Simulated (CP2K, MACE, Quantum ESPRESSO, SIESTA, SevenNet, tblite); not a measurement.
**A vacancy of O in twisted Ti2CO2 MXene bilayer, 38.21° (70 atoms): do the methods agree on the site?**

At which of several sites of twisted Ti2CO2 MXene bilayer, 38.21° (70 atoms) does a vacancy of O cost least, and do cheaper methods find the same site as plane waves?

Results are calculated, not measured.

### 1. Set-up

The cell holds 70 atoms (14 C, 28 Ti and 28 O), with edges of 8.02, 8.02 and 27.78 Å. Recipe: Ti2CO2 MXene (a = 3.03 Å) under Ti2CO2 MXene (a = 3.03 Å), bilayer, commensurate cell of 7 unit cells a layer, twist 38.21 deg; facing planes 2.9 Å apart; 16 Å of vacuum; layers as built, displaced by a Gaussian of 0.01 Å. Then the atoms were relaxed with SevenNet 0 in the fixed cell. Regions: layer 1, 35 atoms; layer 2, 35 atoms.

### 2. The reference input

Quantum ESPRESSO 7.5: Kohn-Sham DFT, PBE+D3(BJ), SSSP efficiency 1.3.0 pseudopotentials, plane waves. Its input, pw.in, for the unchanged cell:

```
&control
  calculation = 'scf'
  pseudo_dir = './pseudo'
  outdir = './tmp'
  disk_io = 'none'
  tprnfor = .true.
/
&system
  ibrav = 0
  nat = 70
  ntyp = 3
  ecutwfc = 60
  ecutrho = 480
  nosym = .true.
  occupations = 'smearing'
  smearing = 'fd'
  degauss = 0.003675
  vdw_corr = 'dft-d3'
  dftd3_version = 4
  dftd3_threebody = .false.
/
&electrons
  conv_thr = 3.5e-07
  electron_maxstep = 100
  mixing_beta = 0.2
  mixing_mode = 'local-TF'
  diagonalization = 'david'
/
ATOMIC_SPECIES
C 12.011 C.upf
Ti 47.867 Ti.upf
O 15.999 O.upf
CELL_PARAMETERS angstrom
8.01660 0.00000 0.00000
-4.00830 6.94258 0.00000
0.00000 0.00000 27.78000
ATOMIC_POSITIONS crystal
C 0.99992 0.99948 0.36780
Ti 0.19079 0.23783 0.41474
Ti 0.23801 0.04676 0.32151
O 0.23799 0.04734 0.44882
[... 64 atom lines left out ...]
O 0.16271 0.67743 0.71370
O 0.11609 0.44005 0.55046
K_POINTS gamma
```

```console
$ OMP_NUM_THREADS=1 mpirun -np 4 pw.x -in pw.in > output.txt
```

Run time: 9.7 min. Hardware: 4 MPI ranks of Arm Neoverse V1, shared host; peak memory 5.2 GiB.

It converged with an r.m.s. force component of 0.37 eV/Å.

### 3. Levels of theory

The levels share the cells and solve them as single points, though not every level runs every cell. CPU time is summed over a level's finished runs, on a host shared with the other runs, so it is rough; the force column is the median over cells of the r.m.s. difference of force components from the reference.

| level | basis or training data | k-points | runs finished | CPU time | peak memory (GiB) | force difference (meV/Å) |
| --- | --- | --- | --- | --- | --- | --- |
| QE, PBE+D3(BJ) | plane waves, SSSP efficiency, 60/480 Ry | Γ | 4 of 4 | 3.2 h | 5.2 | reference |
| CP2K double zeta, BLYP+D3(BJ) | DZVP-MOLOPT-SR, GTH-BLYP potentials, 800 Ry | Γ | 3 of 3 | - | - | 85 |
| tblite GFN1-xTB | tight binding with its own dispersion term | Γ | 3 of 3 | - | - | 296 |
| MACE MPA-0 medium | trained on PBE(+U) plane-wave data | - | 4 of 4 | - | - | 187 |
| SevenNet 0 | trained on PBE(+U) plane-wave data | - | 4 of 4 | - | - | 447 |

The reference's own r.m.s. force component runs from 370 to 470 meV/Å over these cells. SevenNet 0 relaxed the atoms, so in the cells that it relaxed its own forces are small, and its entry isn't an independent test there.

### 4. The sites

Each changed cell was relaxed with SevenNet 0 before the single points. Neighbours are the site's nearest atoms before the change.

```
site  nearest atoms  their mean distance (Å)  atoms within 6 Å   region  largest move on relaxing (Å)  longest force left in the reference (eV/Å)
 O19            Ti3                     1.99                72  layer 1                          0.16                                        1.32
 O69            Ti3                     2.00                49  layer 2                          0.16                                        1.26
  O5            Ti3                     2.00                49  layer 1                          0.16                                        1.27
```

### 5. Site energies

All changed cells hold the same atoms, so within one level their energies compare with no chemical potential. Energies in eV, less that of O19, the reference's cheapest site; the last column is the largest deviation from the reference once each row's mean is taken off.

```
                        level   O19    O69     O5  cheapest  largest deviation
               QE, PBE+D3(BJ)  0.00   0.00   0.00       O19                  -
CP2K double zeta, BLYP+D3(BJ)  0.00  -0.07  -0.06       O69               0.04
              tblite GFN1-xTB  0.00  -0.09  -0.09       O69               0.06
            MACE MPA-0 medium  0.00   0.10   0.10       O19               0.07
                   SevenNet 0  0.00   0.21   0.21       O19               0.14
```

### 6. Findings

In the reference the cheapest site is O19 (Ti3, layer 1) and the dearest O5 (Ti3, layer 1), 0.0020 eV higher, a spread too small to rank at these residual forces. CP2K double zeta, BLYP+D3(BJ) follows the reference most closely (0.04 eV at worst) and SevenNet 0 least (0.14 eV). O69 and O5 agree at every level, so these two are likely equivalent sites.

The reference's gap of 0.69 eV in the unchanged cell becomes 0.22 eV between partly filled levels and the next empty one (O19), 0.17 eV between partly filled levels and the next empty one (O69) and 0.17 eV between partly filled levels and the next empty one (O5).

**Limits.** The geometries are those of SevenNet 0; forces of up to 1.3 eV/Å remain in the reference, so relaxing in DFT would lower the energies, by amounts that can differ from site to site and can change the order. For SevenNet 0 alone these are relaxed energies. Defects interact with their periodic images. The reference has no spin polarisation, so cut bonds at a vacancy can't carry moments. Only 3 of the 28 O sites are compared. Learned potentials don't solve for electrons, so the charge or spin state of a defect can't be set in them. The reference has no spin polarisation, so moments on Ti can't form in it, and no Hubbard term. The reference samples only Γ, in a cell whose shortest periodic width is 7 Å. The reference isn't exact: its cutoffs and mesh weren't converged further here. The learned potentials mimic data converged in k, so the sampling error of the reference's coarse mesh counts against them here, while programs on the same mesh share it. SevenNet 0 has no dispersion term, so gaps between layers after its relaxation can differ from those built and from the real ones. The slab repeats along its normal with no dipole correction. CP2K warns in some runs that its smearing reaches the highest orbitals computed, so too few empty orbitals were added. Where levels are smeared, the DFT runs use Fermi–Dirac occupations at 580 K (0.05 eV), and energies are free energies.

[Logs are printed without paths, hosts, clocks, repeated set-up lines and the standing remarks that a program may print on its own settings, such as how far it seeks lower states.]

[Hosts, paths, dates, database ids (printed as entryN), source tags and the programs' standing remarks are cut or masked in the printed files.]
